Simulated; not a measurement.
## Photoemission of amorphous SiO

How wide do site differences make the core lines of amorphous SiO?

Program: an electronic-structure code. Level of theory: DFT, PBE, plane-wave PAW, default files, scalar-relativistic. Results are calculated unless marked as measured.

## Step 1: Set-up

The cell holds 36 atoms: 18 Si and 18 O. Cell: a = 8.494 Å, b = 8.494 Å, c = 8.494 Å, α = 90.0°, β = 90.0°, γ = 90.0°. How the cell was made: glass; density 2.15 g/cm³; hottest run set to 3400 K; random start, relaxed, three short dynamics runs, relaxed.

## Step 2: Dynamics at 3400 K

A short run with the thermostat set to 3400 K, starting from rest and too brief to equilibrate, lets the random network rearrange; the cutoff and mesh are cut down, since only a plausible structure is wanted.

input.yaml reads:

```yaml
crystal:
  lattice:
    - [8.4942445963, 0.0, 0.0]
    - [0.0, 8.4942445963, 0.0]
    - [0.0, 0.0, 8.4942445963]
  atoms:
    - { symbol: Si, position: [1.00026376, 0.63269193, 0.88190208] }
    - { symbol: Si, position: [-0.00545899, 0.70409534, 0.31329354] }
    - { symbol: Si, position: [0.8385572, 0.14268485, 0.85982961] }
    - { symbol: Si, position: [0.52167499, 0.86388318, 0.42701302] }
    - { symbol: Si, position: [0.49261932, 0.61971102, 1.05220563] }
    - { symbol: Si, position: [0.3255675, 0.62673248, 0.73532295] }
    - { symbol: Si, position: [0.60729567, 0.53481566, 0.57223252] }
    - { symbol: Si, position: [0.93765042, 0.3733455, 0.30180753] }
    - { symbol: Si, position: [0.1381891, 0.12651072, 1.08316919] }
    - { symbol: Si, position: [-0.03775274, 0.79790415, 0.59109835] }
    - { symbol: Si, position: [0.35164881, 0.28401242, 0.95557538] }
    - { symbol: Si, position: [0.8149531, 0.5825946, 0.12044567] }
    - { symbol: Si, position: [0.45896854, 0.16516583, 0.62489041] }
    - { symbol: Si, position: [0.71982575, 0.0954458, 0.2250684] }
    - { symbol: Si, position: [0.18242234, 0.82649833, 1.12256256] }
    - { symbol: Si, position: [0.77335482, 0.29505873, 0.55827142] }
    - { symbol: Si, position: [0.79593646, 1.01792489, 0.60799132] }
    - { symbol: Si, position: [0.21472669, 0.93113059, 0.54320699] }
    - { symbol: O, position: [0.023284, 0.14806531, 0.92719145] }
    - { symbol: O, position: [0.42193923, 0.49404122, 0.62845482] }
    - { symbol: O, position: [0.74202231, 0.0978585, 0.02786652] }
    - { symbol: O, position: [0.62233715, 0.93313312, 0.27017894] }
    - { symbol: O, position: [0.47250311, 0.19905137, 0.82512952] }
    - { symbol: O, position: [0.45389804, 0.6749954, 0.87043196] }
    - { symbol: O, position: [0.59316399, 0.96703973, 0.58595581] }
    - { symbol: O, position: [0.8800407, 0.67201338, 0.73110574] }
    - { symbol: O, position: [1.05994452, 0.22859337, 0.23226174] }
    - { symbol: O, position: [0.34610588, -0.06667573, 0.3811117] }
    - { symbol: O, position: [0.82069405, 0.31549409, 0.76185386] }
    - { symbol: O, position: [0.16193577, 0.53890866, 0.79643574] }
    - { symbol: O, position: [0.35709391, 0.72840686, 0.14816585] }
    - { symbol: O, position: [0.58847446, 0.68259796, 0.4413811] }
    - { symbol: O, position: [0.33097987, 0.78157391, 0.61893426] }
    - { symbol: O, position: [0.10288048, 0.79224985, 0.94160121] }
    - { symbol: O, position: [0.06655695, 0.51809622, 0.34780032] }
    - { symbol: O, position: [0.43463959, 0.42925665, 0.05115734] }
kpoints:
  mp_grid: { grid: [1, 1, 1] }
scf:
  occupations: { method: fermi_dirac, width: 0.1 }
  n_extra_bands: 24
hamiltonian:
  xc: pbe
  pseudopotentials: { kind: paw }
output:
  forces: true
basis:
  ecutwfc: 320
md:
  timestep: 1.5
  n_steps: 150
  ensemble: nvt_langevin
  temperature: 3400
  seed: 1
```

Command:

```sh
$ dft run input.yaml --threads 8 --pin off --max-ram 40960MiB --backend cuda --events-out ev --progress --plain --runs-dir out
```

Numbers of over 12 decimals in the logs are rounded to 6 here.

What it wrote:

```text
Warning: md: disabling space-group detection — thermal motion breaks the input geometry's symmetry, so no spatial operation reduces the k-mesh or symmetrises the density; time reversal is kept, so that k and −k are solved as one point where they differ and the mesh holds both, and exact exchange and, on two spinor components, a DFT+U term hold to it where the run has them: on two components no moment then forms, and  [...]
Warning: basis.ecutwfc = 320 eV is below the records' recommended 420 eV, and the density's cutoff is lower with it unless basis.ecutrho_ratio is high enough to keep the records' density cutoff: compare with a run at a higher cutoff
scf.n_extra_bands = 24 over 90 filled bands (N_el = 180.0): the run solves 114 bands
Engine: dft, aarch64-unknown-linux-gnu
Pseudopotentials: kind: paw
Pseudopotential: Si, paw, valence charge 4, recommended cutoff 420 eV (normal), Si.paw
Pseudopotential: O, paw, valence charge 6, recommended cutoff 420 eV (normal), O.paw
Functional definition: PBE
  parameter kappa = 0.804
  parameter beta = 0.066725
  exchange = pbe_x(kappa = kappa, mu = beta*pi^2/3)
  correlation = pbe_c(beta = beta)
[...]
Crystal: 36 atoms, lattice volume = 612.878 Å³
Basis set: ecut = 320 eV, 8025 PW (Γ), exchange–correlation on 100×100×100 points (8 copies of the dense FFT grid, shifted against one another)
Bands: 114, of which v1, the nominal top of the filled ones, is band 90 counted from 1 (89 counted from 0)
Symmetry: 1 space group operations
k-points: 1
Non-local potential: Si, projectors of the file, l = 0: 2, l = 1: 2, l = 2: 2
Non-local potential: O, projectors of the file, l = 0: 2, l = 1: 2, l = 2: 1
PAW form: soft (Blöchl's): semilocal exchange-correlation on the pseudo side does not see the compensation charge
PAW one-centre angular grid: Si, 110 points (default); XC on 64 Gauss nodes
PAW one-centre angular grid: O, 110 points (default); XC on 64 Gauss nodes
Initial density: superposition of atomic densities (neutral atoms: chi_scale 0, normalization atom), corrected by the library's trained network
Initial wavefunctions: pseudopotential atomic-orbital guess
[...]
Functional: x = pbe(κ = 0.804, μ = 0.219515), c = pbe(β = 0.066725)
SCF iter   1: F=—  HF=-21664.212034 eV  |F-HF|=—  |Δ(HF+E_count)|=         —  Δρ=1.12e-2  dr2=9.88e-1  ethr=1.77e-3  ⟨swp⟩=8.0  Hψ=590  notcnv=0  defer=2
preconditioner: auto → LDOS  [insulator: Δε(μ)=0.333 eV  Ē_g=8.603 eV  σ=0.100 eV  W_gap=0.68  n_scr=122 (ndim 8)  ℏωp=18.0 eV  f_vac=0.100  D(μ)=5.39/eV (n_scr^D=18)  ε∞_Penn≈5.4  β→1.0]
SCF iter   2: F=—  HF=-21664.199997 eV  |F-HF|=—  |Δ(HF+E_count)|=   1.20e-2  Δρ=7.88e-3  dr2=3.92e-1  ethr=5.49e-4  ⟨swp⟩=3.0  Hψ=238  notcnv=0  defer=5
[...]
SCF iter  16: F=-21664.105542 eV  HF=-21664.105542 eV  |F-HF|=1.98e-8  |Δ(HF+E_count)|=   5.76e-9  Δρ=1.66e-6  dr2=3.06e-8  ethr=2.00e-11  ⟨swp⟩=3.0  Hψ=463  notcnv=0
SCF 1 converged in 16 iterations: F = -21664.105542 eV  dr2 = 3.06e-8
  greatest PAW one-centre occupation: 0.874 electrons in one spin orbital (limit 2), on the O atom at site 25 (counted from 0), in its partial waves of l = 0
md step     0: t =     0.00 fs  T =     0.0 K  F+E_penalty+E_count = -21664.10554243 eV  E_kin = 0.000000 eV  (16 SCF iters)
[...]
preconditioner: auto → LDOS  [metal: Δε(μ)=0.175 eV  Ē_g=8.608 eV  σ=0.100 eV  W_gap=0.41  n_scr=122 (ndim 8)  ℏωp=18.0 eV  f_vac=0.106  D(μ)=8.44/eV (n_scr^D=32)  β→1.0]
[...]
SCF 2 converged in 10 iterations: F = -21664.109602 eV  dr2 = 1.19e-8
md step     1: t =     1.50 fs  T =   100.0 K  F+E_penalty+E_count = -21664.10960215 eV  E_kin = 0.465262 eV  (10 SCF iters)
[...]
SCF 3 converged in 11 iterations: F = -21664.102620 eV  dr2 = 2.48e-8
md step     2: t =     3.00 fs  T =   223.5 K  F+E_penalty+E_count = -21664.10261982 eV  E_kin = 1.040117 eV  (11 SCF iters)
[... from here on, the SCF cycles and remarks between the steps are left out ...]
md step     4: t =     6.00 fs  T =   346.1 K  F+E_penalty+E_count = -21663.97805846 eV  E_kin = 1.610457 eV  (13 SCF iters)
md step     7: t =    10.50 fs  T =   586.5 K  F+E_penalty+E_count = -21663.53128509 eV  E_kin = 2.729322 eV  (10 SCF iters)
md step    10: t =    15.00 fs  T =   752.3 K  F+E_penalty+E_count = -21663.02819697 eV  E_kin = 3.500495 eV  (15 SCF iters)
md step    13: t =    19.50 fs  T =   862.3 K  F+E_penalty+E_count = -21662.58402611 eV  E_kin = 4.012726 eV  (11 SCF iters)
md step    16: t =    24.00 fs  T =  1042.4 K  F+E_penalty+E_count = -21662.06402190 eV  E_kin = 4.850810 eV  (10 SCF iters)
md step    19: t =    28.50 fs  T =  1144.1 K  F+E_penalty+E_count = -21661.39268998 eV  E_kin = 5.323705 eV  (10 SCF iters)
md step    21: t =    31.50 fs  T =  1122.2 K  F+E_penalty+E_count = -21660.88814503 eV  E_kin = 5.222152 eV  (9 SCF iters)
md step    22: t =    33.00 fs  T =  1157.9 K  F+E_penalty+E_count = -21660.66566639 eV  E_kin = 5.388314 eV  (9 SCF iters)
md step    23: t =    34.50 fs  T =  1016.9 K  F+E_penalty+E_count = -21660.46987912 eV  E_kin = 4.731865 eV  (10 SCF iters)
md step    24: t =    36.00 fs  T =  1052.2 K  F+E_penalty+E_count = -21660.35076961 eV  E_kin = 4.896130 eV  (9 SCF iters)
md step    25: t =    37.50 fs  T =  1182.0 K  F+E_penalty+E_count = -21660.32688792 eV  E_kin = 5.500102 eV  (10 SCF iters)
md step    26: t =    39.00 fs  T =  1208.2 K  F+E_penalty+E_count = -21660.36781603 eV  E_kin = 5.622356 eV  (9 SCF iters)
md step    27: t =    40.50 fs  T =  1357.7 K  F+E_penalty+E_count = -21660.38726700 eV  E_kin = 6.317865 eV  (10 SCF iters)
md step    28: t =    42.00 fs  T =  1466.6 K  F+E_penalty+E_count = -21660.32323358 eV  E_kin = 6.824402 eV  (10 SCF iters)
md step    29: t =    43.50 fs  T =  1507.5 K  F+E_penalty+E_count = -21660.17169756 eV  E_kin = 7.014977 eV  (9 SCF iters)
md step    30: t =    45.00 fs  T =  1563.7 K  F+E_penalty+E_count = -21659.98709179 eV  E_kin = 7.276479 eV  (12 SCF iters)
md step    31: t =    46.50 fs  T =  1673.9 K  F+E_penalty+E_count = -21659.88401683 eV  E_kin = 7.789478 eV  (9 SCF iters)
md step    32: t =    48.00 fs  T =  1687.5 K  F+E_penalty+E_count = -21659.89403413 eV  E_kin = 7.852708 eV  (9 SCF iters)
md step    33: t =    49.50 fs  T =  1863.4 K  F+E_penalty+E_count = -21659.91841849 eV  E_kin = 8.671171 eV  (9 SCF iters)
md step    34: t =    51.00 fs  T =  1886.2 K  F+E_penalty+E_count = -21659.86270048 eV  E_kin = 8.777011 eV  (9 SCF iters)
md step    35: t =    52.50 fs  T =  1779.6 K  F+E_penalty+E_count = -21659.71367222 eV  E_kin = 8.281202 eV  (8 SCF iters)
md step    36: t =    54.00 fs  T =  1834.8 K  F+E_penalty+E_count = -21659.53119395 eV  E_kin = 8.537777 eV  (9 SCF iters)
md step    37: t =    55.50 fs  T =  1805.9 K  F+E_penalty+E_count = -21659.38704888 eV  E_kin = 8.403720 eV  (9 SCF iters)
md step    38: t =    57.00 fs  T =  1764.8 K  F+E_penalty+E_count = -21659.28660080 eV  E_kin = 8.212318 eV  (8 SCF iters)
md step    39: t =    58.50 fs  T =  1783.0 K  F+E_penalty+E_count = -21659.19520717 eV  E_kin = 8.296982 eV  (8 SCF iters)
md step    40: t =    60.00 fs  T =  1833.3 K  F+E_penalty+E_count = -21659.08432840 eV  E_kin = 8.530882 eV  (11 SCF iters)
md step    41: t =    61.50 fs  T =  1841.1 K  F+E_penalty+E_count = -21658.96432240 eV  E_kin = 8.567142 eV  (9 SCF iters)
md step    42: t =    63.00 fs  T =  1956.8 K  F+E_penalty+E_count = -21658.85703022 eV  E_kin = 9.105648 eV  (9 SCF iters)
md step    43: t =    64.50 fs  T =  2065.3 K  F+E_penalty+E_count = -21658.71164985 eV  E_kin = 9.610724 eV  (9 SCF iters)
md step    44: t =    66.00 fs  T =  1964.5 K  F+E_penalty+E_count = -21658.53000560 eV  E_kin = 9.141583 eV  (9 SCF iters)
md step    45: t =    67.50 fs  T =  2019.9 K  F+E_penalty+E_count = -21658.34196484 eV  E_kin = 9.399113 eV  (9 SCF iters)
[...]
SCF iter   1: F=—  HF=-21658.157189 eV  |F-HF|=—  |Δ(HF+E_count)|=         —  Δρ=7.42e-4  dr2=2.53e-3  ethr=1.54e-5  ⟨swp⟩=3.0  Hψ=326  notcnv=0  defer=6
[...]
SCF iter   9: F=-21658.156006 eV  HF=-21658.156006 eV  |F-HF|=1.80e-8  |Δ(HF+E_count)|=   1.49e-9  Δρ=1.73e-6  dr2=2.90e-8  ethr=2.00e-11  ⟨swp⟩=4.0  Hψ=374  notcnv=0
SCF 47 converged in 9 iterations: F = -21658.156006 eV  dr2 = 2.90e-8
[...]
md step    46: t =    69.00 fs  T =  2034.9 K  F+E_penalty+E_count = -21658.15600636 eV  E_kin = 9.469066 eV  (9 SCF iters)
[...]
SCF iter   1: F=—  HF=-21658.00526
```

It took 28 s on 1 × NVIDIA GB200 with 8 threads of Arm Neoverse V2, shared host; peak memory 1 GiB.

The trajectory, sampled:

```tsv
time (fs)	T (K)	potential (meV/atom)
0.0	0	0.0
15.0	752	29.9
30.0	1026	82.7
45.0	1564	114.4
60.0	1833	139.5
75.0	2072	175.5
90.0	1568	246.8
105.0	2198	203.7
120.0	1813	251.4
135.0	2423	272.0
150.0	2125	315.1
165.0	2546	335.0
180.0	3232	296.4
195.0	3160	324.7
210.0	2413	446.3
225.0	2770	407.6
```

Mean square displacement at the end: Si 0.76 Å², O 1.2 Å².

Positions (Å) and forces (eV/Å) at 225.0 fs:

```xyz
36
Lattice="8.494 0.000 0.000 0.000 8.494 0.000 0.000 0.000 8.494" Properties=species:S:1:pos:R:3:forces:R:3 pbc="T T T"
Si    8.089    5.983    7.429    0.052   -7.316    3.090
Si    0.132    5.302    2.405   -0.825   -0.037    0.900
Si    7.909    0.754    6.667   -0.499    0.294    1.156
Si    4.477    6.825    3.624    2.020    1.756    1.635
Si    4.166    5.003    8.621    4.721   -1.670    4.967
Si    2.128    4.468    6.091   -0.766   -0.214    1.820
Si    5.552    4.808    5.508    0.620   -0.242   -1.104
Si    6.856    2.519    1.616    1.037    2.571    2.291
Si    0.994    0.608    9.752    0.217    0.190   -3.361
Si   -0.378    7.120    4.643   -1.570    1.605   -0.788
Si    3.236    2.100    9.506    2.998    0.313   -1.607
Si    6.471    4.920    0.884    1.778    0.917   -1.414
Si    3.148    1.483    6.285    0.755    1.513    0.567
Si    6.080    0.523    1.535   -2.948   -5.183   -1.946
Si    1.680    6.566    9.467    0.105    0.902    3.390
Si    6.861    2.497    4.877   -1.207    1.876   -0.862
Si    5.633    9.157    5.681   -0.923   -0.728   -0.073
Si    1.895    7.025    4.410    1.245   -0.305   -0.322
O     0.407    0.756    7.993    0.842   -0.122    1.140
O     2.689    3.031    5.650   -0.069   -1.654   -0.350
O     6.385    0.005   -0.033   -0.623    0.375    3.213
O     5.396    7.891    2.879    3.429    2.495   -6.190
O     3.630    2.112    7.808   -1.717   -1.227    1.280
O     3.595    4.787    7.250   -3.827   -1.114   -6.880
O     4.908    7.832    4.985   -0.620   -1.351    1.738
O     7.529    6.948    6.388   -0.264    1.289   -4.183
O     8.373    1.384    2.111   -1.276    0.751    0.130
O     2.972   -1.058    3.037   -0.864   -2.094    2.498
O     8.236    2.256    6.007   -1.277   -0.107   -1.976
O     0.572    4.568    6.741    1.041    1.260   -0.227
O     3.232    6.152    0.655   -1.338    1.816    2.198
O     5.195    5.273    3.841   -1.560    1.680    0.470
O     2.041    5.336    4.700    1.460    1.084    0.120
O     0.889    6.522    8.135    1.057    1.729   -1.612
O    -2.129    2.970    3.188    2.026   -1.354    1.228
O     4.540    3.610    1.174   -3.231    0.304   -0.938
```

From the last frames. The pair distribution g(r) by r; read off at these points:

```tsv
r (Å)	Si–Si	Si–O	O–O
0.04	0	0	0
0.19	0	0	0
0.33	0	0	0
0.48	0	0	0
0.71	0	0	0
0.85	0	0	0
1.00	0	0	0
1.15	0	0	0
1.30	0	0	0
1.45	0	0.602	0
1.60	0	5.85	0
1.75	0	4.31	0
1.97	0	0.587	0
2.12	0.564	0.508	0.226
2.27	0.493	0	0.493
2.42	1.04	0.347	1.21
2.56	1.00	0.385	1.93
2.71	1.44	0.275	2.41
2.86	0.495	0.309	1.85
2.94	1.59	0.705	1.53
3.08	1.12	1.25	0.532
3.23	1.36	0.896	0.581
3.31	1.57	0.810	0.787
3.38	1.24	1.53	0.753
3.46	1.53	0.975	0.424
3.53	0.812	0.995	0.406
3.68	0.224	1.37	0.935
3.83	1.11	1.23	1.31
3.98	1.25	1.06	0.929
4.20	1.49	1.02	0.746
4.35	0.991	0.911	0.643
4.50	1.18	1.08	0.801
4.65	0.680	0.868	0.985
4.79	1.26	0.760	1.12
4.94	0.933	0.725	0.953
5.09	1.23	0.820	1.15
5.24	1.38	0.904	1.12
5.31	1.45	1.00	1.20
5.46	0.984	1.30	0.848
5.61	0.900	1.12	1.16
5.76	1.28	0.969	1.10
5.91	0.899	1.33	0.972
```

Beyond half the shortest lattice vector, 4.2 Å, g(r) counts periodic images.

Numbers from this step:

```
free energy             : -21649.4331 eV
energy at zero smearing : -21649.3144 eV
smearing term TS        : 0.2372 eV
Fermi energy            : 4.620 eV
gap by band count       : 0.3274 eV
symmetry operations     : 1
```

(Part 1 of 5 ends here.)

[Logs are printed without paths, hosts, clocks, repeated set-up lines and the standing remarks that a program may print on its own settings, such as how far it seeks lower states.]

[Hosts, paths, dates, database ids (printed as entryN), source tags and the programs' standing remarks are cut or masked in the printed files.]

[Maps of the electrostatic potential energy from the program leave out the sawtooth potential of an applied field or a dipole correction, so their vacuum need not be flat; work functions include it.]
